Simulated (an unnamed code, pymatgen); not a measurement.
## V3GaMo2: how the pattern answers strain component xy (engineering shear)

Space group P-4m2 (no. 115), a = 3.5354 Å, c = 6.8626 Å.

| site | atom | x | y | z |
| --- | --- | --- | --- | --- |
| 2g | Mo | 0 | 1/2 | 0.3419 |
| 1b | Ga | 1/2 | 1/2 | 0 |
| 1a | V | 0 | 0 | 0 |
| 2g | V | 0 | 1/2 | 0.7195 |

A made-up structure: cell and coordinates come from a PBEsol relaxation of a made-up starting structure.

Calculated pattern (pymatgen): kinematic powder X-ray diffraction, neutral independent atoms without anomalous dispersion, Lorentz-polarisation factor of an unpolarised beam without monochromator, isotropic B of 0.47 Å² (Mo), 0.45 Å² (Ga) and 0.68 Å² (V).

Radiation: Cu Kα (mean) X-rays, λ = 1.54184 Å; lines of intensity 1 or more. The frame has x along a, y in the ab plane and z along c*. The series: strain component xy (engineering shear), fractional coordinates held.

Lines within 0.002° are merged and each list is scaled to its strongest, cut at its first lines and, in the strained lists, at 1. Unstrained pattern:

```
2θ (°)   d (Å)      I  hkl
25.190  3.5354    1.2  100
25.967  3.4313    2.9  002
28.398  3.1429   17.7  101
35.923  2.4999   28.8  110
36.491  2.4623   38.6  102
38.319  2.3489  100.0  111
39.390  2.2875   50.9  003
44.858  2.0205   85.4  112
47.332  1.9206   11.3  103
51.712  1.7677   54.4  200
54.362  1.6876    8.2  113
59.929  1.5435    2.8  104
60.048  1.5407    4.7  211
64.940  1.4360   13.2  212
66.047  1.4146    9.9  114
66.892  1.3987   36.4  203
72.700  1.3007    5.2  213
74.102  1.2795   11.9  105
76.159  1.2500   15.1  220
79.698  1.2031    9.3  115
```

Strain +0.005: cell a = 3.5354 Å, b = 3.5354 Å, c = 6.8626 Å, α = 90.00°, β = 90.00°, γ = 89.71°; space group C222.

| 2θ (°) | I | hkl |
| --- | --- | --- |
| 25.190 | 2.3 | 100 |
| 25.967 | 5.3 | 002 |
| 28.398 | 32.5 | 101 |
| 35.830 | 26.7 | 110 |
| 36.016 | 26.3 | 1 -1 0 |
| 36.491 | 70.9 | 102 |
| 38.232 | 92.6 | 111 |
| 38.407 | 91.3 | 1 -1 1 |
| 39.390 | 93.6 | 003 |
| 44.781 | 79.0 | 112 |
| 44.936 | 78.1 | 1 -1 2 |
| 47.332 | 20.7 | 103 |
| 51.712 | 100.0 | 200 |
| 54.296 | 7.6 | 113 |
| 54.430 | 7.5 | 1 -1 3 |
| 58.758 | 1.6 | 202 |
| 59.922 | 4.3 | 211 |
| 59.929 | 5.2 | 104 |
| 60.174 | 4.2 | 2 -1 1 |
| 64.820 | 12.2 | 212 |
| 65.061 | 12.0 | 2 -1 2 |
| 65.988 | 9.1 | 114 |
| 66.107 | 9.1 | 1 -1 4 |
| 66.892 | 66.8 | 203 |
| 72.587 | 4.8 | 213 |
| 72.815 | 4.8 | 2 -1 3 |

Strain +0.02: cell a = 3.5356 Å, b = 3.5356 Å, c = 6.8626 Å, α = 90.00°, β = 90.00°, γ = 88.85°; space group C222.

```tsv
2θ (°)	I	hkl
25.193	2.3	100
25.967	5.3	002
28.401	32.5	101
35.555	27.3	110
36.298	25.7	1 -1 0
36.494	71.0	102
37.971	94.5	111
38.675	89.5	1 -1 1
39.390	93.7	003
44.553	80.3	112
45.171	76.8	1 -1 2
47.334	20.7	103
51.720	100.0	200
54.098	7.7	113
54.634	7.4	1 -1 3
58.765	1.6	202
59.552	4.4	211
59.930	5.2	104
60.559	4.2	2 -1 1
64.467	12.4	212
65.429	11.8	2 -1 2
65.812	9.2	114
66.289	9.0	1 -1 4
66.899	66.8	203
72.252	4.9	213
73.165	4.7	2 -1 3
```

At strain +0.02, 111 at 38.319° splits into 37.971° (111) and 38.675° (1 -1 1); 112 at 44.858° splits into 44.553° (112) and 45.171° (1 -1 2); 200 at 51.712° hardly moves; 003 at 39.390° hardly moves. The symmetry falls from P-4m2 to C222. A line shifts by Δ(2θ) = −2 tan θ Δd/d, more at high angle for equal Δd/d.

Q: Which strain, of the same component and sign, gives the pattern below?

```
2θ (°)      I
25.191    2.3
25.967    5.3
28.399   32.5
35.738   26.9
36.109   26.1
36.492   70.9
38.144   93.2
38.496   90.7
39.390   93.7
44.705   79.4
45.014   77.7
47.332   20.7
51.714  100.0
54.229    7.6
54.497    7.5
58.759    1.6
59.798    4.3
59.929    5.2
```

The line 211 stands at 59.922° for +0.005 and 59.552° for +0.02. Here it is at 59.798°, which interpolates to +0.0100. Strain +0.01; cell a = 3.5355 Å, b = 3.5355 Å, c = 6.8626 Å, α = 90.00°, β = 90.00°, γ = 89.43°.

Measured cost of this study's runs, whether or not they are used above (V3GaMo2), all on 4 threads of Arm Neoverse V1, shared host:

| program | run | level | atoms | k-mesh | cutoff | runs | wall time |
| --- | --- | --- | --- | --- | --- | --- | --- |
| pymatgen | X-ray powder pattern | – | – | – | – | 4 | 1.5 to 1.6 s each |
| unnamed code | cell relaxation | PBEsol, spin-polarised | 6 | 8×8×4 | 420 eV | 1 | 4.8 min |

[Logs are printed without paths, hosts, clocks, repeated set-up lines and the standing remarks that a program may print on its own settings, such as how far it seeks lower states.]

[A formula made up here can match a known compound.]
